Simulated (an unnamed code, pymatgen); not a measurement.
# Powder patterns of Mo3SeS2 with pymatgen

Wanted: positions, intensities and indices of the lines of Mo3SeS2. A made-up structure: cell and coordinates come from a r2SCAN relaxation of a made-up starting structure.

Library: pymatgen 2026.9.24; kinematic powder X-ray diffraction, neutral independent atoms without anomalous dispersion, Lorentz-polarisation factor of an unpolarised beam without monochromator.

## Run 1: Cu Kα (mean) X-rays, λ = 1.54184 Å

sample.cif:

```cif
data_sample
_cell_length_a 3.94079
_cell_length_b 3.94079
_cell_length_c 21.87391
_cell_angle_alpha 90.0000
_cell_angle_beta 90.0000
_cell_angle_gamma 120.0000
_space_group_name_H-M_alt 'R-3m'
_space_group_IT_number 166
loop_
_space_group_symop_operation_xyz
  'x,y,z'
  '-x,-y,-z'
  '-y,x-y,z'
  'y,-x+y,-z'
  '-x+y,-x,z'
  'x-y,x,-z'
  'y,x,-z'
  '-y,-x,z'
  'x-y,-y,-z'
  '-x+y,y,z'
  '-x,-x+y,-z'
  'x,x-y,z'
  'x+666667/1000000,y+333333/1000000,z+333333/1000000'
  '-x+666667/1000000,-y+333333/1000000,-z+333333/1000000'
  '-y+666667/1000000,x-y+333333/1000000,z+333333/1000000'
  'y+666667/1000000,-x+y+333333/1000000,-z+333333/1000000'
  '-x+y+666667/1000000,-x+333333/1000000,z+333333/1000000'
  'x-y+666667/1000000,x+333333/1000000,-z+333333/1000000'
  'y+666667/1000000,x+333333/1000000,-z+333333/1000000'
  '-y+666667/1000000,-x+333333/1000000,z+333333/1000000'
  'x-y+666667/1000000,-y+333333/1000000,-z+333333/1000000'
  '-x+y+666667/1000000,y+333333/1000000,z+333333/1000000'
  '-x+666667/1000000,-x+y+333333/1000000,-z+333333/1000000'
  'x+666667/1000000,x-y+333333/1000000,z+333333/1000000'
  'x+333333/1000000,y+666667/1000000,z+666667/1000000'
  '-x+333333/1000000,-y+666667/1000000,-z+666667/1000000'
  '-y+333333/1000000,x-y+666667/1000000,z+666667/1000000'
  'y+333333/1000000,-x+y+666667/1000000,-z+666667/1000000'
  '-x+y+333333/1000000,-x+666667/1000000,z+666667/1000000'
  'x-y+333333/1000000,x+666667/1000000,-z+666667/1000000'
  'y+333333/1000000,x+666667/1000000,-z+666667/1000000'
  '-y+333333/1000000,-x+666667/1000000,z+666667/1000000'
  'x-y+333333/1000000,-y+666667/1000000,-z+666667/1000000'
  '-x+y+333333/1000000,y+666667/1000000,z+666667/1000000'
  '-x+333333/1000000,-x+y+666667/1000000,-z+666667/1000000'
  'x+333333/1000000,x-y+666667/1000000,z+666667/1000000'
loop_
_atom_site_label
_atom_site_type_symbol
_atom_site_fract_x
_atom_site_fract_y
_atom_site_fract_z
_atom_site_occupancy
  Mo1 Mo 0.666667 0.333333 0.94936 1
  Mo2 Mo 0.666667 0.333333 0.833333 1
  Se1 Se 0.000000 0.000000 0.000000 1
  S1 S 0.000000 0.000000 0.77951 1
```

File run.py:

```python
from pymatgen.analysis.diffraction.xrd import XRDCalculator
from pymatgen.core import Structure

s = Structure.from_file("sample.cif")
print(s.composition.formula, "|", len(s), "sites | density %.3f g/cm^3" % s.density)
calc = XRDCalculator(wavelength="CuKa")
pat = calc.get_pattern(s, two_theta_range=(0, 75))
rows = sorted(zip(pat.y, pat.x, pat.d_hkls, pat.hkls), key=lambda r: -r[0])[:25]
print("the strongest lines\n     I   2theta       d  hkl")
for i, tt, d, hkls in rows:
    print("%6.1f %8.3f %7.4f  " % (i, tt, d) + " ".join("(" + " ".join(map(str, h["hkl"])) + ")x%d" % h["multiplicity"] for h in hkls))
```

```console
$ python run.py
```

```text
Mo9 Se3 S6 | 18 sites | density 7.297 g/cm^3
the strongest lines
     I   2theta       d  hkl
 100.0   46.065  1.9704  (2 -1 -1 0)x6
  87.0   42.357  2.1339  (1 0 -1 8)x12
  56.9   33.296  2.6909  (1 0 -1 5)x12
  56.9   26.432  3.3720  (1 0 -1 1)x12
  41.6   27.376  3.2579  (1 0 -1 2)x12
  37.9   49.494  1.8416  (1 0 -1 10)x12
  24.3   64.355  1.4476  (2 0 -2 8)x12
  20.5   39.084  2.3047  (1 0 -1 7)x12
  16.1   12.139  7.2913  (0 0 0 3)x2
  13.2   69.918  1.3454  (2 0 -2 10)x12
  10.7   58.016  1.5898  (2 0 -2 5)x12
  10.4   61.438  1.5092  (1 0 -1 13)x12
   9.4   60.487  1.5306  (2 -1 -1 9)x12
   7.5   53.892  1.7012  (2 0 -2 1)x12
   6.9   74.812  1.2691  (1 0 -1 16)x12
   6.7   24.416  3.6457  (0 0 0 6)x2
   6.7   36.987  2.4304  (0 0 0 9)x2
   6.3   54.419  1.6860  (2 0 -2 2)x12
   5.9   73.552  1.2877  (3 -1 -2 1)x24
   5.1   73.996  1.2810  (3 -1 -2 2)x24
   5.0   52.813  1.7334  (2 -1 -1 6)x12
   4.8   61.962  1.4977  (2 0 -2 7)x12
   3.6   47.818  1.9022  (2 -1 -1 3)x12
   2.1   30.885  2.8953  (1 0 -1 4)x12
   1.5   65.730  1.4206  (1 0 -1 14)x12
```

It took 1.2 s on 4 threads of Arm Neoverse V2, with other jobs on the host, peak memory 0.26 GiB.

25 lines are printed; the strongest is 110 at 46.06° (d = 1.970 Å).

**Reading.** The cell of run 1 is trigonal, R-3m. All indices obey -h+k+l=3n, so the lattice is rhombohedrally centred (R). The space group sets no further condition on zones or rows. Absences alone leave R3, R-3, R32, R3m and R-3m; intensities must choose among them. pymatgen writes hexagonal indices with four numbers and prints one member of each family of equal d, which need not be the member that the centring allows; its multiplicities count absent members too.

[Logs are printed without paths, hosts, clocks, repeated set-up lines and the standing remarks that a program may print on its own settings, such as how far it seeks lower states.]

[A formula made up here can match a known compound.]
